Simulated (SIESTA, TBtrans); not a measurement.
# 5 layers of LiF(001) between Fe(100) leads (relaxed at zero bias, lead layers held): electron transport

Aim: how much does the transmission of 5 layers of LiF(001) between Fe(100) leads (relaxed at zero bias, lead layers held) hang on the level of theory, and what does each level cost? The current runs along the third cell vector; the first and last atoms are layers of the leads.

Method: PBE, numerical atomic orbitals (DZP), PseudoDojo norm-conserving files converted to PSML; other levels are named step by step, in the first sound run; inputs show where later runs differ, in SIESTA 5.4.2 and TBtrans 5.4.2.

Report form: the programs' logs are mostly left out.

## 1. Starting point

The cell holds 27 atoms: 17 Fe, 5 F and 5 Li. Cell: a = 2.830 Å, b = 2.830 Å, c = 35.160 Å, α = 90.0°, β = 90.0°, γ = 90.0°. Regions: left electrode layer, 6 atoms (6 Fe); scattering region, 15 atoms (5 Fe, 5 F and 5 Li); right electrode layer, 6 atoms (6 Fe). The structure's axis is c.

## 2. Relaxation with the leads held

The cell was put together by a script, and a conductance hangs on how the channel binds, so the channel relaxes first, in a cell of fixed length. The input lists the atoms that are held; the electrode layers are among them, since they must match the electrode run.

Contents of RELAX.fdf:

```
SystemLabel RELAX
NumberOfAtoms 27
NumberOfSpecies 3
%block ChemicalSpeciesLabel
  1 26 Fe
  2 9 F
  3 3 Li
%endblock ChemicalSpeciesLabel
LatticeConstant 1.0 Ang
%block LatticeVectors
  2.830000 0.000000 0.000000
  0.000000 2.830000 0.000000
  0.000000 0.000000 35.160000
%endblock LatticeVectors
AtomicCoordinatesFormat Ang
%block AtomicCoordinatesAndAtomicSpecies
  0.000000 0.000000 0.707500 1
  1.415000 1.415000 2.122500 1
  0.000000 0.000000 3.537500 1
  1.415000 1.415000 4.952500 1
  0.000000 0.000000 6.367500 1
  1.415000 1.415000 7.782500 1
  0.000000 0.000000 9.197500 1
  1.415000 1.415000 10.612500 1
  1.415000 1.415000 12.812500 2
  0.000000 0.000000 12.812500 3
  0.000000 0.000000 14.842500 2
  1.415000 1.415000 14.842500 3
  1.415000 1.415000 16.872500 2
  0.000000 0.000000 16.872500 3
  0.000000 0.000000 18.902500 2
  1.415000 1.415000 18.902500 3
  1.415000 1.415000 20.932500 2
  0.000000 0.000000 20.932500 3
  1.415000 1.415000 23.132500 1
  0.000000 0.000000 24.547500 1
  1.415000 1.415000 25.962500 1
  0.000000 0.000000 27.377500 1
  1.415000 1.415000 28.792500 1
  0.000000 0.000000 30.207500 1
  1.415000 1.415000 31.622500 1
  0.000000 0.000000 33.037500 1
  1.415000 1.415000 34.452500 1
%endblock AtomicCoordinatesAndAtomicSpecies
%block DM.InitSpin
  1 2.50
  2 2.50
  3 2.50
  4 2.50
  5 2.50
  6 2.50
  7 2.50
  8 2.50
  19 2.50
  20 2.50
  21 2.50
  22 2.50
  23 2.50
  24 2.50
  25 2.50
  26 2.50
  27 2.50
%endblock DM.InitSpin
XC.Functional GGA
XC.Authors PBE
PAO.BasisSize DZP
PAO.EnergyShift 0.01 Ry
PAO.SplitNorm 0.15
Mesh.Cutoff 200 Ry
ElectronicTemperature 1200 K
Spin polarized
MaxSCFIterations 100
SCF.MustConverge false
SCF.DM.Tolerance 0.001
SCF.H.Tolerance 0.01 eV
SCF.Mixer.Method Pulay
SCF.Mixer.Weight 0.1
SCF.Mixer.History 8
WriteMullikenPop 1
PAO.Polarization.NonPerturbative true
%block kgrid.MonkhorstPack
  4 0 0 0.0
  0 4 0 0.0
  0 0 1 0.0
%endblock kgrid.MonkhorstPack
Diag.ParallelOverK true
MD.TypeOfRun Broyden
MD.Steps 14
MD.MaxForceTol 0.1 eV/Ang
MD.MaxDispl 0.15 Ang
Geometry.Must.Converge false
WriteForces true
WriteMDXmol true
%block Geometry.Constraints
  atom [1 -- 6]
  atom [22 -- 27]
%endblock Geometry.Constraints
```

Command:

```console
OMP_NUM_THREADS=1 mpirun -n 4 siesta RELAX.fdf > relax.out
```

The job ended after 7.4 min (4 MPI ranks of Arm Neoverse V2, shared host; peak memory 1.2 GiB).

The steps of the relaxation:

| step | energy less that of the first step (eV) |
| --- | --- |
| 1 | 0.0000 |
| 2 | -0.0384 |
| 3 | -0.0664 |

The atoms that moved most (Å):

| atom | dx | dy | dz | length |
| --- | --- | --- | --- | --- |
| Fe19 | 0.000 | 0.000 | 0.047 | 0.047 |
| Fe8 | 0.000 | 0.000 | -0.047 | 0.047 |
| F17 | 0.000 | 0.000 | -0.037 | 0.037 |
| F9 | 0.000 | 0.000 | 0.037 | 0.037 |
| Li10 | 0.000 | 0.000 | -0.018 | 0.018 |
| Li18 | 0.000 | 0.000 | 0.018 | 0.018 |
| Fe7 | 0.000 | 0.000 | 0.015 | 0.015 |
| Fe20 | 0.000 | 0.000 | -0.015 | 0.015 |

Final coordinates:

```cif
data_structure
_symmetry_space_group_name_H-M 'P 1'
_symmetry_Int_Tables_number 1
_cell_length_a 2.8300
_cell_length_b 2.8300
_cell_length_c 35.1600
_cell_angle_alpha 90.000
_cell_angle_beta 90.000
_cell_angle_gamma 90.000
_cell_volume 281.59
loop_
_atom_site_label
_atom_site_type_symbol
_atom_site_fract_x
_atom_site_fract_y
_atom_site_fract_z
_atom_site_occupancy
Fe1 Fe 0.00000 0.00000 0.02012 1
Fe2 Fe 0.50000 0.50000 0.06037 1
Fe3 Fe 0.00000 0.00000 0.10061 1
Fe4 Fe 0.50000 0.50000 0.14086 1
Fe5 Fe 0.00000 0.00000 0.18110 1
Fe6 Fe 0.50000 0.50000 0.22135 1
Fe7 Fe 0.00000 0.00000 0.26203 1
Fe8 Fe 0.50000 0.50000 0.30051 1
F9 F 0.50000 0.50000 0.36545 1
Li10 Li 0.00000 0.00000 0.36390 1
F11 F 0.00000 0.00000 0.42218 1
Li12 Li 0.50000 0.50000 0.42226 1
F13 F 0.50000 0.50000 0.47988 1
Li14 Li 0.00000 0.00000 0.47987 1
F15 F 0.00000 0.00000 0.53757 1
Li16 Li 0.50000 0.50000 0.53749 1
F17 F 0.50000 0.50000 0.59430 1
Li18 Li 0.00000 0.00000 0.59586 1
Fe19 Fe 0.50000 0.50000 0.65927 1
Fe20 Fe 0.00000 0.00000 0.69774 1
Fe21 Fe 0.50000 0.50000 0.73874 1
Fe22 Fe 0.00000 0.00000 0.77865 1
Fe23 Fe 0.50000 0.50000 0.81890 1
Fe24 Fe 0.00000 0.00000 0.85914 1
Fe25 Fe 0.50000 0.50000 0.89939 1
Fe26 Fe 0.00000 0.00000 0.93963 1
Fe27 Fe 0.50000 0.50000 0.97988 1
```

This step gave:

- free energy: -62311.7239 eV
- Fermi energy: -5.202 eV
- orbitals: 418
- largest force component on a free atom: 0.08879 eV/Å
- geometry steps: 4

Mulliken moment by element, in μB:

| element | atoms | mean | spread (r.m.s.) | least | largest |
| --- | --- | --- | --- | --- | --- |
| Fe | 17 | 2.32 | 0.25 | 2.16 | 2.99 |
| F | 5 | 0.01 | 0.01 | 0.00 | 0.02 |
| Li | 5 | -0.02 | 0.02 | -0.05 | 0.01 |

The atoms farthest from the mean of their element:

| atom | x, y, z (Å) | Mulliken moment (μB) |
| --- | --- | --- |
| Fe19 | 1.41, 1.42, 23.18 | 2.99 |
| Fe8 | 1.42, 1.42, 10.57 | 2.99 |
| Fe22 | 0.00, 0.00, 27.38 | 2.16 |
| Fe5 | 0.00, 0.00, 6.37 | 2.17 |
| Fe4 | 1.42, 1.42, 4.95 | 2.19 |
| Fe23 | 1.42, 1.42, 28.79 | 2.19 |
| Fe24 | 0.00, 0.00, 30.21 | 2.19 |
| Fe3 | 0.00, 0.00, 3.54 | 2.19 |

The path lists 3 of the run's 4 geometries; the energy of the last one is missing from the table. From the first geometry to the last the energy changes by -0.0714 eV.

## 3. Bulk run of the lead

This step: PBE, numerical atomic orbitals (DZP), PseudoDojo norm-conserving files converted to PSML; periodic bulk run (SIESTA 5.4.2).

System of this step: principal layer of the lead. The cell holds 6 atoms: 6 Fe. Its edges and angles: a = 2.830 Å, b = 2.830 Å, c = 8.490 Å, α = 90.0°, β = 90.0°, γ = 90.0°. The structure's axis is c.

First the electrode alone: a periodic run of one principal layer, saved for the self-energies. Its Fermi level is the reference for all that follows.

Contents of ELEC.fdf:

```
SystemLabel ELEC
NumberOfAtoms 6
NumberOfSpecies 3
%block ChemicalSpeciesLabel
  1 26 Fe
  2 9 F
  3 3 Li
%endblock ChemicalSpeciesLabel
LatticeConstant 1.0 Ang
%block LatticeVectors
  2.830000 0.000000 0.000000
  0.000000 2.830000 0.000000
  0.000000 0.000000 8.490000
%endblock LatticeVectors
AtomicCoordinatesFormat Ang
%block AtomicCoordinatesAndAtomicSpecies
  0.000000 0.000000 0.707500 1
  1.415000 1.415000 2.122500 1
  0.000000 0.000000 3.537500 1
  1.415000 1.415000 4.952500 1
  0.000000 0.000000 6.367500 1
  1.415000 1.415000 7.782500 1
%endblock AtomicCoordinatesAndAtomicSpecies
%block DM.InitSpin
  1 2.50
  2 2.50
  3 2.50
  4 2.50
  5 2.50
  6 2.50
%endblock DM.InitSpin
XC.Functional GGA
XC.Authors PBE
PAO.BasisSize DZP
PAO.EnergyShift 0.01 Ry
PAO.SplitNorm 0.15
Mesh.Cutoff 300 Ry
ElectronicTemperature 300 K
Spin polarized
MaxSCFIterations 200
SCF.MustConverge true
SCF.DM.Tolerance 0.0001
SCF.H.Tolerance 0.001 eV
SCF.Mixer.Method Pulay
SCF.Mixer.Weight 0.05
SCF.Mixer.History 10
WriteMullikenPop 1
PAO.Polarization.NonPerturbative true
%block kgrid.MonkhorstPack
  10 0 0 0.0
  0 10 0 0.0
  0 0 12 0.0
%endblock kgrid.MonkhorstPack
Diag.ParallelOverK true
TS.HS.Save true
TS.DE.Save true
```

Command:

```console
OMP_NUM_THREADS=1 mpirun -n 4 siesta ELEC.fdf > periodic.lead.out
```

Run time: 56 s. Hardware: 4 MPI ranks; peak memory 0.77 GiB.

Numbers from this step:

```yaml
free_energy: -20457.9843 eV
fermi_energy: -4.722 eV
orbitals: 114
largest_coupling_past_the_next_principal_layer: 0 eV
```

Mulliken moment by atom:

| atom | Mulliken moment (μB) |
| --- | --- |
| Fe1 | 2.23 |
| Fe2 | 2.23 |
| Fe3 | 2.23 |
| Fe4 | 2.23 |
| Fe5 | 2.23 |
| Fe6 | 2.23 |

SIESTA lists orbital radii in bohr. The longest on the lead's atoms, 6.58 bohr, is 3.48 Å, so two such orbitals overlap up to 6.96 Å; the nearest atoms of layers two apart are 10.11 Å apart. The projectors of the pseudopotentials let the Hamiltonian reach a little farther than the overlap.

The open system couples each principal layer to its neighbours alone. The stored Hamiltonian has no element past the next layer.

## 4. Self-consistent junction, 0 V, case PBE, DZP, periodic

This step: PBE, numerical atomic orbitals (DZP), PseudoDojo norm-conserving files converted to PSML; periodic run of the junction (SIESTA 5.4.2).

System of this step: 5 layers of LiF(001) between Fe(100) leads as built, then relaxed. The cell holds 27 atoms: 17 Fe, 5 F and 5 Li. Cell: a = 2.830 Å, b = 2.830 Å, c = 35.160 Å, α = 90.0°, β = 90.0°, γ = 90.0°. Regions: left electrode layer, 6 atoms (6 Fe); scattering region, 15 atoms (5 Fe, 5 F and 5 Li); right electrode layer, 6 atoms (6 Fe). The structure's axis is c.

The junction runs as a periodic cell, and its Hamiltonian is saved for the transmission.

Contents of DEV.fdf:

```
SystemLabel DEV
NumberOfAtoms 27
NumberOfSpecies 3
%block ChemicalSpeciesLabel
  1 26 Fe
  2 9 F
  3 3 Li
%endblock ChemicalSpeciesLabel
LatticeConstant 1.0 Ang
%block LatticeVectors
  2.830000 0.000000 0.000000
  0.000000 2.830000 0.000000
  0.000000 0.000000 35.160000
%endblock LatticeVectors
AtomicCoordinatesFormat Ang
%block AtomicCoordinatesAndAtomicSpecies
  0.000000 0.000000 0.707500 1
  1.415000 1.415000 2.122500 1
  0.000000 0.000000 3.537500 1
  1.415000 1.415000 4.952500 1
  0.000000 0.000000 6.367500 1
  1.415000 1.415000 7.782500 1
  0.000000 0.000000 9.213000 1
  1.415000 1.415000 10.565920 1
  1.415000 1.415000 12.849189 2
  0.000000 0.000000 12.794621 3
  0.000000 0.000000 14.843875 2
  1.415000 1.415000 14.846830 3
  1.415000 1.415000 16.872545 2
  0.000000 0.000000 16.872330 3
  0.000000 0.000000 18.901052 2
  1.415000 1.415000 18.898127 3
  1.415000 1.415000 20.895632 2
  0.000000 0.000000 20.950319 3
  1.415000 1.415000 23.179793 1
  0.000000 0.000000 24.532409 1
  1.415000 1.415000 25.974038 1
  0.000000 0.000000 27.377500 1
  1.415000 1.415000 28.792500 1
  0.000000 0.000000 30.207500 1
  1.415000 1.415000 31.622500 1
  0.000000 0.000000 33.037500 1
  1.415000 1.415000 34.452500 1
%endblock AtomicCoordinatesAndAtomicSpecies
%block DM.InitSpin
  1 2.50
  2 2.50
  3 2.50
  4 2.50
  5 2.50
  6 2.50
  7 2.50
  8 2.50
  19 2.50
  20 2.50
  21 2.50
  22 2.50
  23 2.50
  24 2.50
  25 2.50
  26 2.50
  27 2.50
%endblock DM.InitSpin
XC.Functional GGA
XC.Authors PBE
PAO.BasisSize DZP
PAO.EnergyShift 0.01 Ry
PAO.SplitNorm 0.15
Mesh.Cutoff 300 Ry
ElectronicTemperature 300 K
Spin polarized
MaxSCFIterations 200
SCF.MustConverge true
SCF.DM.Tolerance 0.0001
SCF.H.Tolerance 0.001 eV
SCF.Mixer.Method Pulay
SCF.Mixer.Weight 0.05
SCF.Mixer.History 10
WriteMullikenPop 1
PAO.Polarization.NonPerturbative true
%block kgrid.MonkhorstPack
  10 0 0 0.0
  0 10 0 0.0
  0 0 2 0.0
%endblock kgrid.MonkhorstPack
%block TS.Elecs
  Left
  Right
%endblock TS.Elecs
%block TS.Elec.Left
  HS ELEC.TSHS
  DM-init bulk
  chemical-potential Left
  semi-inf-direction -A3
  electrode-position 1
  bulk true
  Eta 0.0001 eV
  Out-of-core false
  tbt.Out-of-core false
%endblock TS.Elec.Left
%block TS.Elec.Right
  HS ELEC.TSHS
  DM-init bulk
  chemical-potential Right
  semi-inf-direction +A3
  electrode-position end -1
  bulk true
  Eta 0.0001 eV
  Out-of-core false
  tbt.Out-of-core false
%endblock TS.Elec.Right
%block TS.ChemPots
  Left
  Right
%endblock TS.ChemPots
%block TS.ChemPot.Left
  mu V/2
  contour.eq
    begin
      C-Left
      T-Left
    end
%endblock TS.ChemPot.Left
%block TS.Contour.C-Left
  part circle
  from -110.0 eV + V/2 to -10 kT + V/2
  points 40
  method g-legendre
%endblock TS.Contour.C-Left
%block TS.Contour.T-Left
  part tail
  from prev to inf
  points 10
  method g-fermi
%endblock TS.Contour.T-Left
%block TS.ChemPot.Right
  mu -V/2
  contour.eq
    begin
      C-Right
      T-Right
    end
%endblock TS.ChemPot.Right
%block TS.Contour.C-Right
  part circle
  from -110.0 eV - V/2 to -10 kT - V/2
  points 40
  method g-legendre
%endblock TS.Contour.C-Right
%block TS.Contour.T-Right
  part tail
  from prev to inf
  points 10
  method g-fermi
%endblock TS.Contour.T-Right
TS.Elecs.Neglect.Principal true
TS.Contours.Eq.Pole 2.5 eV
%block TS.Contours.nEq
  neq
%endblock TS.Contours.nEq
%block TS.Contour.nEq.neq
  part line
  from -|V|/2 - 5 kT to |V|/2 + 5 kT
  delta 0.02 eV
  method mid-rule
%endblock TS.Contour.nEq.neq
Diag.ParallelOverK true
SaveElectrostaticPotential true
DM.UseSaveDM true
SolutionMethod diagon
TS.HS.Save true
```

Command:

```console
OMP_NUM_THREADS=1 mpirun -n 4 siesta DEV.fdf > periodic.scf0.out
```

It took 12 min on 4 MPI ranks; peak memory 1.2 GiB.

Numbers from this step:

- free energy: -62311.8975 eV
- Fermi energy: -5.286 eV
- orbitals: 418

Mulliken moment by element, in μB:

| element | atoms | mean | spread (r.m.s.) | least | largest |
| --- | --- | --- | --- | --- | --- |
| Fe | 17 | 2.38 | 0.26 | 2.19 | 3.08 |
| F | 5 | 0.01 | 0.01 | 0.00 | 0.03 |
| Li | 5 | -0.02 | 0.02 | -0.05 | 0.01 |

The atoms farthest from the mean of their element:

| atom | x, y, z (Å) | Mulliken moment (μB) |
| --- | --- | --- |
| Fe8 | 1.42, 1.42, 10.57 | 3.08 |
| Fe19 | 1.41, 1.42, 23.18 | 3.07 |
| Fe27 | 1.42, 1.42, 34.45 | 2.19 |
| Fe1 | 0.00, 0.00, 0.71 | 2.22 |
| Fe26 | 0.00, 0.00, 33.04 | 2.22 |
| Fe2 | 1.42, 1.42, 2.12 | 2.23 |
| Fe25 | 1.42, 1.42, 31.62 | 2.23 |
| Fe3 | 0.00, 0.00, 3.54 | 2.25 |

This run is periodic; the leads' self-energies come in only at the next step.

[end of part 1 of 3]

[Logs are printed without paths, hosts, clocks, repeated set-up lines and the standing remarks that a program may print on its own settings, such as how far it seeks lower states.]

[Hosts, paths, dates, database ids (printed as entryN), source tags and the programs' standing remarks are cut or masked in the printed files.]
